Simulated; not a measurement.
# One crystal, many levels of theory: GaP (zincblende (110) film, 3 layers)

What gap does each level of theory give for GaP (zincblende (110) film, 3 layers), and in what time?

Calculated with an electronic-structure code; density functionals, hybrids and G0W0, plane waves, PAW.

Most raw output is cut from this account.

## (1) The starting structure

The cell holds 6 atoms: 3 Ga and 3 P. Cell: a = 3.854 Å, b = 5.450 Å, c = 31.600 Å, α = 90.0°, β = 90.0°, γ = 90.0°. It derives from GaP. Vacuum lies along c.

The structure was relaxed with LDA (ions only). The runs that relaxed it are not among those shown. The default PAW set here is soft_2. Its files were made with PBE. The Coulomb interaction is cut off across the vacuum.

## (2) LDA on the 6×4×1 mesh

Levels along a band path and on the mesh show where this functional puts the band edges.

This step: DFT, LDA, plane waves, PAW.

Input file input.yaml:

```yaml
crystal:
  lattice:
    - [3.8540855109, 0.0, 0.0]
    - [0.0, 5.4505, 0.0]
    - [0.0, 0.0, 31.6]
  atoms:
    - { symbol: Ga, position: [0.0, 0.0376950748, 0.4510098201] }
    - { symbol: P, position: [0.5, 0.2501788372, 0.433708697] }
    - { symbol: Ga, position: [0.5, 0.4601960473, 0.5] }
    - { symbol: P, position: [0.0, 0.7140561288, 0.5] }
    - { symbol: Ga, position: [0.0, 0.0376950748, 0.5489901799] }
    - { symbol: P, position: [0.5, 0.2501788372, 0.566291303] }
  periodic: [true, true, false]
kpoints:
  mp_grid: { grid: [6, 4, 1] }
  band_path:
    path: [[0, 0, 0], [0.5, 0, 0], [0.5, 0.5, 0], [0, 0.5, 0], [0, 0, 0]]
    npoints: 6
hamiltonian:
  xc: lda
scf:
  occupations: { method: fermi_dirac, width: 0.02 }
  n_extra_bands: 6
output:
  eigenvalues: true
  write_density: true
  write_potential: true
  elf: true
  volumetric_format: npy
```

On the command line:

```console
dft run input.yaml --threads 3 --pin off --max-ram 64512MiB --backend cuda --events-out ev --progress --plain --runs-dir out --devices 1 --max-vram 24GiB  # rebuilt from the run's record
```

Run time: 4.7 s. Hardware: 1 × NVIDIA H100 80GB HBM3 (shared by 3 runs) with 3 threads of AMD EPYC 7R13 (Zen 3), shared host; peak memory 1.2 GiB.

This step gave:

- filled bands: 27
- gap: 0.2889 eV
- valence top at: Γ
- conduction bottom at: X
- least direct gap: 0.6325 eV
- cell height: 31.60 Å
- thickness between outer atoms: 4.190 Å
- ionisation potential (top face): 5.636 eV
- electron affinity (top face): 5.348 eV

Over mesh and path the gap is 0.289 eV, from k = Γ to k = (0.500, 0.000, 0.000). The least direct gap found is 0.633 eV, at k = (0.500, 0.000, 0.000). The program's warnings for this run: xc potential rough in thin density.

## (3) LDA+SOC on the 6×4×1 mesh

This run has two-component orbitals with spin-orbit coupling.

This step: DFT, LDA with spin-orbit coupling, plane waves, PAW.

input.yaml, the sections that differ from step 2:

```yaml
kpoints:
  mp_grid: { grid: [6, 4, 1] }
  band_path:
    path: [[0.0, 0.0, 0.0], [0.5, 0.0, 0.0], [0.5, 0.5, 0.0], [0.0, 0.5, 0.0]]
    npoints: 1
scf:
  occupations: { method: fermi_dirac, width: 0.02 }
  n_extra_bands: 12
magnetization:
  noncollinear: true
  spin_orbit: true
output:
  eigenvalues: true
# crystal, hamiltonian: as in step 2
```

The job ended after 4.4 s (1 × NVIDIA H100 80GB HBM3 (shared by 3 runs) with 3 threads; peak memory 1.2 GiB).

Numbers from this step:

- gap: 0.2895 eV
- valence top at: Γ
- conduction bottom at: X
- least direct gap: 0.6333 eV
- cell height: 31.60 Å
- thickness between outer atoms: 4.190 Å
- ionisation potential (top face): 5.637 eV
- electron affinity (top face): 5.347 eV

Over mesh and listed points the gap is 0.290 eV, from k = Γ to k = (0.500, 0.000, 0.000). The least direct gap found is 0.633 eV, at k = (0.500, 0.000, 0.000). LDA+SOC against LDA: 0.290 − 0.289 = +0.001 eV, with the same mesh, set of files (read in its fully relativistic form for the spin-orbit run) and cutoff, and both edges at the same k points. The spin-orbit run sees mesh and listed points alone, so its gap is an upper bound: the coupling can move an edge off these points, the more so as this crystal has no centre of inversion, and the change over the zone, its sign included where it is small, is not known.

## (4) HSE06 on the 6×4×1 mesh

HSE06 mixes in a quarter of exact exchange at short range.

This step: DFT, HSE06, plane waves, PAW.

Edit input.yaml of step 3 so:

```diff
@@ -19,9 +19,6 @@
 hamiltonian:
-  xc: lda
+  xc: hse06
 scf:
-  occupations: { method: fermi_dirac, width: 0.02 }
-  n_extra_bands: 12
-magnetization:
-  noncollinear: true
-  spin_orbit: true
+  occupations: { method: fixed }
+  n_extra_bands: 6
 output:
```

Wall time 28 s (1 × NVIDIA H100 80GB HBM3 (shared by 3 runs) with 3 threads); peak memory 1.9 GiB; 42 s of CPU time.

This step gave:

```
gap                             : 0.9747 eV
valence top at                  : Γ
conduction bottom at            : X
least direct gap                : 1.387 eV
ionisation potential (top face) : 5.896 eV
electron affinity (top face)    : 4.921 eV
exact-exchange fraction         : 0.25
```

Over mesh and listed points the gap is 0.975 eV, from k = Γ to k = (0.500, 0.000, 0.000). The least direct gap found is 1.387 eV, at k = (0.500, 0.000, 0.000). HSE06 against LDA: 0.975 − 0.289 = +0.686 eV. The runs also differ in occupations, so how much of this comes from the functional alone is not known.

## (5) G0W0@LDA, 6×4×1 mesh, 700 empty bands, screening to 60 eV

G0W0 replaces the xc potential by a self-energy built once from the orbitals of the start. Levels are corrected in the window of bands that the input names, at points of the mesh.

This step: G0W0 on LDA, plane waves, PAW.

Edit input.yaml of step 4 so:

```diff
@@ -15,11 +15,12 @@
   mp_grid: { grid: [6, 4, 1] }
-  band_path:
-    path: [[0.0, 0.0, 0.0], [0.5, 0.0, 0.0], [0.5, 0.5, 0.0], [0.0, 0.5, 0.0]]
-    npoints: 1
 hamiltonian:
-  xc: hse06
+  xc: lda
 scf:
   occupations: { method: fixed }
-  n_extra_bands: 6
-output:
-  eigenvalues: true
+  convergence: { dr2_threshold: 1.0e-10 }
+gw:
+  n_empty_bands: 700
+  ecut_chi: 60.0
+  qp_bands: [v2, c2]
+  qp_kpoints: band_edges
+  screening: { model: contour_deformation }
```

It took 59 s on 1 × NVIDIA H100 80GB HBM3 (shared by 3 runs) with 3 threads; peak memory 4.4 GiB; 1.7 min of CPU time.

This step gave:

```
bands summed                                    : 727
plane waves in the screening matrix             : 717
G0W0 gap over the corrected points              : 1.138 eV
k of the valence top                            : 0, 0, 0
k of the conduction bottom                      : -0.5, 0, 0
starting gap on the mesh                        : 0.2888 eV
Z at the valence top                            : 0.7265
Z at the conduction bottom                      : 0.7410
least direct G0W0 gap over the corrected points : 1.614 eV
```

Over all 12 irreducible mesh points the G0W0 gap is 1.138 eV, from k = Γ to k = (-0.500, 0.000, 0.000). The LDA gap of this run on the mesh is 0.289 eV. The two states that bound the G0W0 gap lie that far apart at the start, so the correction of the gap is 1.138 − 0.289 = +0.849 eV.

## (6) The ladder

Each gap is the least one over the points named; times are wall times on shared hosts, not benchmarks. A G0W0 time includes the run's own self-consistent start. Runs with listed points see these and the mesh alone, so an edge that moves elsewhere is missed. Symmetry makes (0.500, 0.000, 0.000) and (-0.500, 0.000, 0.000) one point.

| level | mesh | files, cutoff | bands summed, screening | points | gap (eV) | valence top | conduction bottom | least direct gap (eV) | time |
| --- | --- | --- | --- | --- | --- | --- | --- | --- | --- |
| LDA | 6×4×1 | soft_2 PAW, 420 eV | - | mesh and path | 0.289 | Γ | (0.500, 0.000, 0.000) | 0.633 | 4.7 s |
| LDA+SOC | 6×4×1 | soft_2 PAW, 420 eV | - | mesh and listed points | 0.290 | Γ | (0.500, 0.000, 0.000) | 0.633 | 4.4 s |
| HSE06 | 6×4×1 | soft_2 PAW, 420 eV | - | mesh and listed points | 0.975 | Γ | (0.500, 0.000, 0.000) | 1.387 | 28 s |
| G0W0@LDA | 6×4×1 | soft_2 PAW, 420 eV | 727, 60 eV | all 12 irreducible mesh points | 1.138 | Γ | (-0.500, 0.000, 0.000) | 1.614 | 59 s |

## (7) What came out

```yaml
lda_over_mesh_and_path: 0.289 eV
lda_soc_over_mesh_and_listed_points: 0.290 eV
hse06_over_mesh_and_listed_points: 0.975 eV
g0w0_lda_over_all_12_irreducible_mesh_points: 1.138 eV
known_limits: finite bands, screening cutoff and k mesh; no spin-orbit coupling in G0W0; d shells not analysed
```

What this shows: The rows run from 0.289 eV (LDA) to 1.138 eV (G0W0@LDA). They differ in the points over which the gap was sought as well as in level, so only pairs that share these are like for like. LDA+SOC against LDA: 0.290 − 0.289 = +0.001 eV, with the same mesh, set of files (read in its fully relativistic form for the spin-orbit run) and cutoff, and both edges at the same k points. The spin-orbit run sees mesh and listed points alone, so its gap is an upper bound: the coupling can move an edge off these points, the more so as this crystal has no centre of inversion, and the change over the zone, its sign included where it is small, is not known. G0W0@LDA moves the gap of its own start on the mesh by 1.138 − 0.289 = +0.849 eV, between the same two levels. Both edges that LDA shows over mesh and path lie at k points where levels were corrected. Levels at other points were not corrected, so a lower G0W0 gap elsewhere in the zone is not ruled out. What spin-orbit coupling does to the G0W0 levels was not computed, so no sum with the G0W0 gap is formed. For G0W0@LDA: no second run with other bands and screening cutoff is shown, so the distance to the basis limit is not known. The G0W0 runs are scalar-relativistic. One-shot GW is known to converge slowly in bands for compounds with shallow d shells. The cell holds Ga; the filling of the d shell and its place against the gap were not analysed here. No pair of G0W0 runs that differ in the mesh alone is shown (6×4×1 is a supercell whose nearest images lie 22 Å apart), so the error from the mesh is not known here. G0W0 is shown with one set of atomic data (soft_2 PAW), so the error from the files is not known here.

[Paths, hosts, dates, memory and timing lines, banners, echoed tables and standing remarks are left out of the program output.]

[Logs are printed without paths, hosts, clocks, repeated set-up lines and the standing remarks that a program may print on its own settings, such as how far it seeks lower states.]

[Runs of the session that timed out or met a known fault of the program may be left out.]

[Cells called generated may have been cut or substituted from an entry of the Crystallography Open Database or the Materials Project.]

[Hosts, paths, dates, database ids (printed as entryN), source tags and the programs' standing remarks are cut or masked in the printed files.]
